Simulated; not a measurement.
# Simulated STM of 2 layers of LiF on Au(100), part 2 of 3

Wanted: filled- and empty-state images of 2 layers of LiF on Au(100).

Plane-wave DFT, PBE-D3(BJ), built-in PAW (the session's first sound run).

So far, work function, upper face (eV): step 2 (relaxation) 4.31.

### 3. Band densities for the images

This step: plane-wave DFT, PBE-D3(BJ), built-in PAW; Tersoff-Hamann images.

In the Tersoff-Hamann model the current follows the density of the states between the Fermi level and the bias, at the tip's place. That density is a faint tail, so the mesh is dense, empty bands are added and converged tightly, and narrow windows give the spectrum.

input.yaml reads:

```yaml
crystal:
  lattice:
    - [2.84964033, 0.0, 0.0]
    - [0.0, 2.84964033, 0.0]
    - [0.0, 0.0, 27.735]
  atoms:
    - { symbol: Au, position: [0.5, 0.5, 0.3064719668] }
    - { symbol: Au, position: [0.0, 0.0, 0.3800252389] }
    - { symbol: Au, position: [0.5, 0.5, 0.4566616237] }
    - { symbol: Au, position: [0.0, 0.0, 0.5328159262] }
    - { symbol: F, position: [0.0, 0.0, 0.6359669775] }
    - { symbol: Li, position: [0.5, 0.5, 0.6369090114] }
    - { symbol: F, position: [0.5, 0.5, 0.709713736] }
    - { symbol: Li, position: [0.0, 0.0, 0.7068886926] }
kpoints:
  mp_grid: { grid: [22, 22, 1] }
hamiltonian:
  xc: pbe
  dispersion: d3bj
scf:
  occupations: { method: fermi_dirac, width: 0.05 }
  convergence: { dr2_threshold: 1.0e-09 }
  n_extra_bands: 18
efield:
  axis: 3
  dipole_correction: true
  ramp_position: 0.97
  ramp_width: 0.06
output:
  band_densities:
    - { e_range: [-0.05, 0] }
    - { e_range: [-0.4, 0] }
    - { e_range: [-1.2, 0] }
    - { e_range: [0, 0.05] }
    - { e_range: [0, 0.4] }
    - { e_range: [0, 1.2] }
    - { e_range: [-2.0, -1.8] }
    - { e_range: [-1.8, -1.6] }
    - { e_range: [-1.6, -1.4] }
    - { e_range: [-1.4, -1.2] }
    - { e_range: [-1.2, -1.0] }
    - { e_range: [-1.0, -0.8] }
    - { e_range: [-0.8, -0.6] }
    - { e_range: [-0.6, -0.4] }
    - { e_range: [-0.4, -0.2] }
    - { e_range: [-0.2, 0.0] }
    - { e_range: [0.0, 0.2] }
    - { e_range: [0.2, 0.4] }
    - { e_range: [0.4, 0.6] }
    - { e_range: [0.6, 0.8] }
    - { e_range: [0.8, 1.0] }
    - { e_range: [1.0, 1.2] }
    - { e_range: [1.2, 1.4] }
    - { e_range: [1.4, 1.6] }
    - { e_range: [1.6, 1.8] }
    - { e_range: [1.8, 2.0] }
  band_residual_tolerance: 0.0001
  dos: { projected: true, e_range: [-5, 4] }
  write_potential: true
  write_density: true
  volumetric_format: npy
basis:
  ecutwfc: "600 eV"
```

Started as:

```sh
> dft run input.yaml --threads 2 --pin off --max-ram 3072MiB --backend cpu --events-out ev --progress --plain --runs-dir out
```

Numbers of over 12 decimals in the logs are rounded to 6 here.

Log:

```text
[...]
Crystal: 8 atoms, lattice volume = 225.221 Å³
Basis set: ecut = 600 eV, 7523 PW (Γ)
Bands: 66, of which v1, the nominal top of the filled ones, is band 48 counted from 1 (47 counted from 0)
Symmetry: 8 space group operations
[...]
k-points: 78 of 484
[...]
SCF iter   1: F=—  HF=-54631.114289 eV  |F-HF|=—  |Δ(HF+E_count)|=         —  Δρ=3.07e-3  dr2=2.59e-1  ethr=1.77e-3  p=0.036 e·Å  D=2.86e-2 V/Å  ΔV_dip=-0.79 eV  dr2_dipole=1.29e-2  V_vac-E_F(+/−)=3.88/4.67 eV  ⟨swp⟩=7.2  Hψ=23153  notcnv=0  defer=528
[...]
SCF iter  10: F=-54631.095204 eV  HF=-54631.095204 eV  |F-HF|=3.06e-10  |Δ(HF+E_count)|=   1.62e-9  Δρ=3.66e-7  dr2=2.52e-10  ethr=1.04e-12  p=0.033 e·Å  D=2.65e-2 V/Å  ΔV_dip=-0.73 eV  dr2_dipole=1.29e-11  V_vac-E_F(+/−)=4.36/5.09 eV  ⟨swp⟩=21.2  Hψ=29183  notcnv=0
SCF 1 converged in 10 iterations: F = -54631.095204 eV  dr2 = 2.52e-10
[...]
SCF converged after 10 iterations
Free energy (F): -54631.095204 eV
[...]
Internal energy: -54631.084976 eV  (E = F + TS)
E sigma→0 (E₀):  -54631.090090 eV
Entropy (-TS):   -0.010228 eV (-1.279 meV/atom)
Fermi energy:    4.256107 eV
Dipole field:    D = 0.026489 V/Å  (p = 0.032970 e·Å, saw-weighted, corrected)
Work function:   Φ+ = 4.3589 eV   Φ− = 5.0937 eV
[...]
--- Band table (eV; the first three rows and the last of 78) ---
  k-point 0: bands = [... 44 lower, 1.8933, 2.3305, 2.4297, 2.4996, 2.4996, 3.8115, 5.4714, 7.8377, ... 14 higher]
  k-point 1: bands = [... 44 lower, 1.9953, 2.2839, 2.4019, 2.4490, 2.5203, 3.9063, 5.6095, 7.8743, ... 14 higher]
  k-point 2: bands = [... 44 lower, 2.0842, 2.1853, 2.3307, 2.3892, 2.5442, 4.1539, 5.9793, 7.9836, ... 14 higher]
  k-point 77: bands = [... 44 lower, 3.2226, 3.2293, 6.6209, 6.6209, 8.8525, 8.8525, 9.7737, 9.7893, ... 14 higher]
--- Band densities, each state counted as filled ---
  window                                       electrons  max residual (eV)  cut levels
  e_range: [-0.05, 0]                           0.082645             4.1e-6           0
  e_range: [-0.4, 0]                            0.479339             4.1e-6           0
  e_range: [-1.2, 0]                            1.433884             4.1e-6           0
  e_range: [0, 0.05]                            0.082645             6.4e-6           0
  e_range: [0, 0.4]                             0.561983             4.4e-5           0
  e_range: [0, 1.2]                             1.504132             4.9e-5           0
  e_range: [-2, -1.8]                           2.322314             3.4e-6           0
  e_range: [-1.8, -1.6]                         0.900826             3.3e-6           0
  e_range: [-1.6, -1.4]                         0.371901             3.3e-6           0
  e_range: [-1.4, -1.2]                         0.330579             3.1e-6           0
  e_range: [-1.2, -1]                           0.338843             3.3e-6           0
  e_range: [-1, -0.8]                           0.165289             3.4e-6           0
  e_range: [-0.8, -0.6]                         0.264463             3.7e-6           0
  e_range: [-0.6, -0.4]                         0.185950             3.3e-6           0
  e_range: [-0.4, -0.2]                         0.231405             3.6e-6           0
  e_range: [-0.2, 0]                            0.247934             4.1e-6           0
  e_range: [0, 0.2]                             0.239669             4.4e-5           0
  e_range: [0.2, 0.4]                           0.322314             4.4e-5           0
  e_range: [0.4, 0.6]                           0.264463             4.1e-5           0
  e_range: [0.6, 0.8]                           0.181818             4.4e-5           0
  e_range: [0.8, 1]                             0.280992             4.4e-5           0
  e_range: [1, 1.2]                             0.214876             4.9e-5           0
  e_range: [1.2, 1.4]                           0.252066             3.5e-5           0
  e_range: [1.4, 1.6]                           0.231405             4.8e-5           0
  e_range: [1.6, 1.8]                           0.198347             3.3e-5           0
  e_range: [1.8, 2]                             0.280992             3.1e-5           0
```

The job ended after 4.1 min (2 threads of Arm Neoverse N1, shared host; peak memory 2.1 GiB).

Reading the cycles: dr2 is the Hartree energy of the density residual (eV), the measure of convergence; HF is the Harris–Foulkes estimate of the energy, which meets the free energy F at convergence.

Numbers from this step:

```
energy at zero smearing        : -54631.0901 eV
work function, upper face      : 4.359 eV
work function, lower face      : 5.094 eV
dipole along the normal        : 0.03297 e·Å
decay constant at -0.05 V      : 1.071 Å⁻¹
decay constant at -0.4 V       : 1.085 Å⁻¹
decay constant at -1.2 V       : 1.099 Å⁻¹
decay constant at +0.05 V      : 1.483 Å⁻¹
decay constant at +0.4 V       : 1.086 Å⁻¹
decay constant at +1.2 V       : 1.092 Å⁻¹
step between the vacuum levels : -0.7348 eV
```

Tip height over the top atom over a1 and a2. Constant current at the density 1.556e-10 e/Å^3, sample bias +0.05 V.

Values in Å, 12 rows by 16 columns, each cell a mean:
```
3.45 3.46 3.46 3.47 3.47 3.48 3.48 3.49 3.49 3.49 3.48 3.48 3.47 3.46 3.46 3.45
3.46 3.46 3.47 3.47 3.48 3.49 3.50 3.50 3.50 3.50 3.49 3.49 3.48 3.47 3.46 3.46
3.47 3.47 3.48 3.49 3.50 3.51 3.52 3.52 3.52 3.52 3.51 3.51 3.49 3.48 3.47 3.47
3.48 3.48 3.49 3.50 3.51 3.52 3.54 3.54 3.54 3.54 3.53 3.52 3.51 3.50 3.48 3.48
3.48 3.49 3.50 3.51 3.53 3.54 3.55 3.55 3.56 3.55 3.55 3.53 3.52 3.51 3.49 3.48
3.48 3.49 3.50 3.51 3.53 3.54 3.56 3.56 3.56 3.56 3.55 3.54 3.52 3.51 3.50 3.49
3.48 3.49 3.50 3.51 3.53 3.54 3.55 3.56 3.56 3.56 3.55 3.54 3.52 3.51 3.49 3.49
3.48 3.48 3.49 3.50 3.52 3.53 3.54 3.55 3.55 3.55 3.54 3.53 3.51 3.50 3.49 3.48
3.47 3.47 3.48 3.49 3.51 3.52 3.53 3.53 3.53 3.53 3.52 3.51 3.50 3.49 3.48 3.47
3.46 3.47 3.47 3.48 3.49 3.50 3.51 3.51 3.51 3.51 3.50 3.50 3.49 3.48 3.47 3.46
3.46 3.46 3.46 3.47 3.48 3.48 3.49 3.49 3.49 3.49 3.49 3.48 3.47 3.47 3.46 3.46
3.45 3.45 3.46 3.46 3.47 3.48 3.48 3.48 3.48 3.48 3.48 3.47 3.47 3.46 3.46 3.45
```
Columns: a1 from 0 to 0.958; rows upwards: a2 from 0 to 0.958.

Tip height over the top atom over a1 and a2. Constant current at the density 2.547e-08 e/Å^3, sample bias +0.4 V.

Ten even steps from '0' (3.479 Å) to '9' (3.520 Å):
```
000011233444444433211000
000112234445554443221100
001122334455555443322110
111223345556665554332211
112233455666666655433221
222334556677777665543322
333345567788888776554333
334455677888888877655443
444456678899999887665444
444556788999999988765544
445566788999999988766554
445566788999999988766554
445566788999999988766554
444556788999999988765544
444456678899999887665444
334455677888888877655443
333345567788888776554333
222334556677777665543322
112233455666666655433221
111223345556665554332211
001122334455555443322110
000112234445554443221100
000011233444444433211000
000011233444444433211000
```
Columns: a1 from 0 to 0.958; rows upwards: a2 from 0 to 0.958.

Tip height over the top atom over a1 and a2. Constant current at the density 5.371e-08 e/Å^3, sample bias -0.4 V.

Values in Å, 12 rows by 16 columns, each cell a mean:
```
3.479 3.480 3.483 3.486 3.490 3.494 3.498 3.499 3.500 3.499 3.497 3.493 3.489 3.485 3.482 3.480
3.482 3.483 3.486 3.490 3.494 3.498 3.501 3.503 3.504 3.503 3.500 3.497 3.492 3.489 3.485 3.483
3.488 3.489 3.492 3.495 3.499 3.503 3.507 3.508 3.509 3.508 3.506 3.502 3.498 3.494 3.490 3.488
3.493 3.494 3.497 3.501 3.505 3.509 3.513 3.514 3.514 3.514 3.511 3.508 3.504 3.500 3.496 3.493
3.497 3.498 3.501 3.505 3.510 3.513 3.517 3.518 3.519 3.518 3.515 3.512 3.508 3.504 3.500 3.498
3.499 3.500 3.503 3.507 3.511 3.515 3.518 3.520 3.520 3.519 3.517 3.514 3.509 3.506 3.502 3.500
3.498 3.499 3.502 3.506 3.510 3.515 3.518 3.519 3.519 3.519 3.517 3.514 3.508 3.505 3.501 3.499
3.495 3.496 3.500 3.503 3.508 3.511 3.515 3.517 3.517 3.516 3.513 3.510 3.506 3.502 3.498 3.496
3.491 3.491 3.494 3.498 3.502 3.506 3.510 3.511 3.512 3.511 3.509 3.505 3.500 3.497 3.493 3.491
3.485 3.486 3.489 3.493 3.497 3.501 3.504 3.506 3.506 3.505 3.503 3.500 3.495 3.491 3.488 3.486
3.480 3.482 3.484 3.488 3.492 3.496 3.499 3.501 3.502 3.500 3.498 3.495 3.490 3.487 3.483 3.481
3.478 3.479 3.482 3.485 3.490 3.493 3.497 3.499 3.499 3.498 3.496 3.493 3.488 3.484 3.480 3.478
```
Columns: a1 from 0 to 0.958; rows upwards: a2 from 0 to 0.958.

Tip height over the top atom over a1 and a2. Constant current at the density 6.062e-08 e/Å^3, sample bias -1.2 V.

Values in Å, 12 rows by 16 columns, each cell a mean:
```
3.473 3.475 3.478 3.482 3.488 3.492 3.497 3.499 3.499 3.498 3.495 3.491 3.486 3.481 3.476 3.474
3.477 3.479 3.483 3.487 3.493 3.497 3.501 3.503 3.504 3.503 3.500 3.496 3.490 3.486 3.481 3.478
3.484 3.486 3.489 3.494 3.500 3.504 3.509 3.511 3.512 3.510 3.507 3.503 3.497 3.493 3.487 3.485
3.490 3.492 3.496 3.501 3.507 3.511 3.516 3.518 3.519 3.518 3.515 3.510 3.504 3.500 3.494 3.491
3.495 3.497 3.501 3.506 3.512 3.517 3.522 3.524 3.525 3.523 3.520 3.516 3.510 3.504 3.499 3.497
3.498 3.499 3.504 3.508 3.515 3.519 3.524 3.526 3.527 3.526 3.522 3.518 3.512 3.507 3.502 3.499
3.497 3.499 3.503 3.507 3.514 3.519 3.523 3.525 3.526 3.525 3.522 3.517 3.511 3.506 3.501 3.498
3.493 3.495 3.499 3.503 3.510 3.515 3.519 3.521 3.522 3.521 3.518 3.514 3.507 3.502 3.497 3.494
3.487 3.489 3.493 3.497 3.503 3.508 3.513 3.515 3.515 3.514 3.511 3.507 3.501 3.496 3.491 3.488
3.481 3.482 3.486 3.490 3.496 3.501 3.505 3.507 3.508 3.507 3.503 3.500 3.494 3.489 3.484 3.481
3.475 3.476 3.480 3.484 3.490 3.494 3.499 3.501 3.501 3.500 3.497 3.493 3.488 3.483 3.478 3.476
3.472 3.474 3.477 3.481 3.487 3.491 3.495 3.497 3.498 3.497 3.494 3.490 3.484 3.480 3.475 3.473
```
Columns: a1 from 0 to 0.958; rows upwards: a2 from 0 to 0.958.

Density over a1 and a2. Constant height 3.5 Å over the top atom, sample bias -1.2 V.

Values in units of 1e-8 e/Å³, 12 rows by 16 columns, each cell a mean:
```
5.7 5.7 5.8 5.8 5.9 6.0 6.0 6.0 6.1 6.0 6.0 5.9 5.9 5.8 5.8 5.7
5.8 5.8 5.8 5.9 6.0 6.0 6.1 6.1 6.1 6.1 6.1 6.0 5.9 5.9 5.8 5.8
5.9 5.9 5.9 6.0 6.1 6.1 6.2 6.2 6.2 6.2 6.2 6.1 6.0 6.0 5.9 5.9
5.9 6.0 6.0 6.1 6.2 6.2 6.3 6.3 6.3 6.3 6.3 6.2 6.1 6.1 6.0 6.0
6.0 6.0 6.1 6.1 6.2 6.3 6.4 6.4 6.4 6.4 6.3 6.3 6.2 6.1 6.1 6.0
6.0 6.1 6.1 6.2 6.3 6.3 6.4 6.4 6.4 6.4 6.4 6.3 6.2 6.2 6.1 6.0
6.0 6.0 6.1 6.2 6.3 6.3 6.4 6.4 6.4 6.4 6.4 6.3 6.2 6.1 6.1 6.0
6.0 6.0 6.0 6.1 6.2 6.3 6.3 6.4 6.4 6.4 6.3 6.2 6.2 6.1 6.0 6.0
5.9 5.9 6.0 6.0 6.1 6.2 6.2 6.3 6.3 6.3 6.2 6.2 6.1 6.0 5.9 5.9
5.8 5.8 5.9 5.9 6.0 6.1 6.1 6.2 6.2 6.2 6.1 6.1 6.0 5.9 5.9 5.8
5.7 5.8 5.8 5.9 5.9 6.0 6.0 6.1 6.1 6.1 6.0 6.0 5.9 5.8 5.8 5.8
5.7 5.7 5.8 5.8 5.9 5.9 6.0 6.0 6.0 6.0 6.0 5.9 5.9 5.8 5.8 5.7
```
Columns: a1 from 0 to 0.958; rows upwards: a2 from 0 to 0.958.

Table of local density of states 4 A over the top atom by energy, zero at the Fermi level; values in e/(Å³ eV):

```csv
energy (eV),mean over the cell,over F (atom 7),over Li (atom 8)
-1.90,1.2e-8,1.3e-8,1.2e-8
-1.70,1.9e-8,2.1e-8,1.8e-8
-1.50,1.1e-8,1.3e-8,1.0e-8
-1.30,6.1e-9,7.3e-9,5.0e-9
-1.10,2.3e-9,2.9e-9,1.9e-9
-0.90,7.7e-10,1.2e-9,4.0e-10
-0.70,5.8e-10,6.9e-10,5.0e-10
-0.50,6.5e-9,6.6e-9,6.4e-9
-0.30,4.3e-8,4.4e-8,4.2e-8
-0.10,4.8e-8,4.9e-8,4.7e-8
-0.03,1.2e-7,1.3e-7,1.2e-7
0.03,7.1e-10,8.2e-10,6.3e-10
0.10,1.2e-8,1.2e-8,1.2e-8
0.30,3.1e-8,3.2e-8,3.0e-8
0.50,1.5e-8,1.5e-8,1.4e-8
0.70,1.7e-8,1.9e-8,1.6e-8
0.90,7.5e-9,8.0e-9,7.1e-9
1.10,5.2e-9,6.3e-9,4.2e-9
1.30,1.2e-7,1.2e-7,1.2e-7
1.50,9.8e-8,1.0e-7,9.7e-8
1.70,1.0e-7,1.0e-7,9.9e-8
1.90,2.0e-7,2.1e-7,2.0e-7
```

States from -0.4 to 0 eV. Table of planar mean of the window's density by height over the top atom:

```csv
height over the top atom (Å),planar mean of the window's density (e/Å³)
1.50,3.0e-6
1.75,1.9e-6
2.00,1.2e-6
2.25,7.1e-7
2.50,4.3e-7
2.75,2.6e-7
3.00,1.5e-7
3.25,9.1e-8
3.50,5.4e-8
3.75,3.1e-8
4.00,1.8e-8
4.25,1.1e-8
4.50,6.1e-9
4.75,3.5e-9
5.00,2.0e-9
5.25,1.1e-9
5.50,6.4e-10
5.75,3.5e-10
6.00,1.8e-10
6.25,8.3e-11
6.50,3.1e-11
6.75,5.9e-12
```

Projected DOS per atom over height of the atomic layer and energy from the Fermi level. Layers: Au Au Au Au LiF LiF from below.

Values in states/eV, 22 rows by 6 columns, each cell a mean:
```
0.13 0.10 0.10 0.13 0.03 0.10
0.20 0.16 0.15 0.21 0.02 0.00
0.29 0.23 0.22 0.28 0.02 0.00
0.28 0.24 0.24 0.24 0.02 0.00
0.17 0.21 0.21 0.15 0.03 0.00
0.17 0.21 0.21 0.16 0.03 0.00
0.19 0.22 0.22 0.17 0.02 0.00
0.20 0.22 0.22 0.18 0.02 0.00
0.23 0.24 0.24 0.21 0.03 0.00
0.26 0.23 0.24 0.24 0.02 0.00
0.28 0.24 0.23 0.26 0.02 0.00
0.27 0.23 0.23 0.25 0.01 0.00
0.41 0.26 0.26 0.39 0.01 0.00
0.73 0.58 0.58 0.65 0.02 0.00
2.36 2.57 2.48 2.29 0.04 0.00
3.24 2.02 2.04 3.40 0.07 0.01
2.88 1.73 1.64 2.72 0.06 0.01
2.64 1.58 1.75 2.37 0.07 0.10
2.66 1.28 1.64 2.87 0.90 2.25
2.35 1.98 2.00 2.09 1.17 1.69
1.94 2.26 2.28 1.92 1.43 1.25
1.63 2.09 2.29 2.04 0.89 0.55
```
Columns: height of the atomic layer (Å) from 8.5 to 19.6 (not evenly spaced); rows upwards: energy from the Fermi level (eV) from -4.97 to 3.92.

Band density in the ca plane at fractional y = 0.000, with atoms of Au and F and Li within 0.2 Å of it.

Ten steps, logarithmic in the rise over the least value, from '0' (0.00 × 1e-3 Å⁻³) to '9' (6.37 × 1e-3 Å⁻³), each cell a mean:
```
43467898752123346897775258664210000000000000
54456666642233345676765213222100000000000000
55455555532334444566665310011000000000000000
55455555433444444556664310000000000000000000
55455555433344444556665310000000000000000000
54456655542333444666765301011100000000000000
44467787752233336787775236443200000000000000
43467898862123347897775269874210000000000000
```
Columns run along c (16.0 Å, from fractional 0.30 to 0.87 of the cell), rows up along a (2.8 Å). Atoms in or near the plane, at fractional coordinates: Au at (0.38, 0.00), Au at (0.53, 0.00), F at (0.64, 0.00), Li at (0.71, 0.00).

Band density in the ca plane at fractional y = 0.000, with atoms of Au and F and Li within 0.2 Å of it.

Values in units of 1e-2 Å⁻³, 5 rows by 16 columns, each cell a mean:
```
0.3 0.8 2.4 0.7 0.2 0.3 2.0 1.2 0.2 0.7 0.1 0.0 0.0 0.0 0.0 0.0
0.4 0.4 0.6 0.4 0.3 0.3 0.7 0.7 0.1 0.0 0.0 0.0 0.0 0.0 0.0 0.0
0.5 0.3 0.4 0.3 0.3 0.3 0.5 0.6 0.1 0.0 0.0 0.0 0.0 0.0 0.0 0.0
0.4 0.5 1.0 0.5 0.3 0.2 0.9 0.8 0.2 0.0 0.0 0.0 0.0 0.0 0.0 0.0
0.3 0.9 3.0 0.8 0.2 0.4 2.8 1.4 0.2 1.6 0.2 0.0 0.0 0.0 0.0 0.0
```
Columns run along c (16.0 Å, from fractional 0.30 to 0.87 of the cell), rows up along a (2.8 Å). Atoms in or near the plane, at fractional coordinates: Au at (0.38, 0.00), Au at (0.53, 0.00), F at (0.64, 0.00), Li at (0.71, 0.00).

Band density in the ca plane at fractional y = 0.000, with atoms of Au and F and Li within 0.2 Å of it.

Values in units of 1e-2 Å⁻³, 5 rows by 16 columns, each cell a mean:
```
0.8 2.2 8.2 2.1 0.6 1.1 7.8 3.6 0.4 1.8 0.3 0.0 0.0 0.0 0.0 0.0
1.2 1.1 2.2 1.0 0.8 0.7 2.7 1.9 0.3 0.0 0.0 0.0 0.0 0.0 0.0 0.0
1.3 0.8 1.0 0.8 0.9 0.7 1.4 1.4 0.3 0.0 0.0 0.0 0.0 0.0 0.0 0.0
1.0 1.4 3.9 1.3 0.7 0.7 4.3 2.5 0.3 0.1 0.1 0.0 0.0 0.0 0.0 0.0
0.7 2.4 9.9 2.3 0.5 1.4 9.5 4.2 0.5 3.9 0.5 0.0 0.0 0.0 0.0 0.0
```
Columns run along c (16.0 Å, from fractional 0.30 to 0.87 of the cell), rows up along a (2.8 Å). Atoms in or near the plane, at fractional coordinates: Au at (0.38, 0.00), Au at (0.53, 0.00), F at (0.64, 0.00), Li at (0.71, 0.00).

By hand: a state at energy E under a flat barrier decays with κ = 0.512 √(barrier in eV) Å⁻¹. For the window at +0.05 V the mean barrier is 4.36 − (+0.03) = 4.33 eV, so κ = 1.07 Å⁻¹ for states at the zone centre; the fit gives 1.48 Å⁻¹. It is larger, as for states with momentum along the surface, which decay faster.

Over the biases and setpoints the corrugation runs from 0.041 to 0.11 Å.

[end of part 2 of 3]

[Logs are printed without paths, hosts, clocks, repeated set-up lines and the standing remarks that a program may print on its own settings, such as how far it seeks lower states.]

[Hosts, paths, dates, database ids (printed as entryN), source tags and the programs' standing remarks are cut or masked in the printed files.]
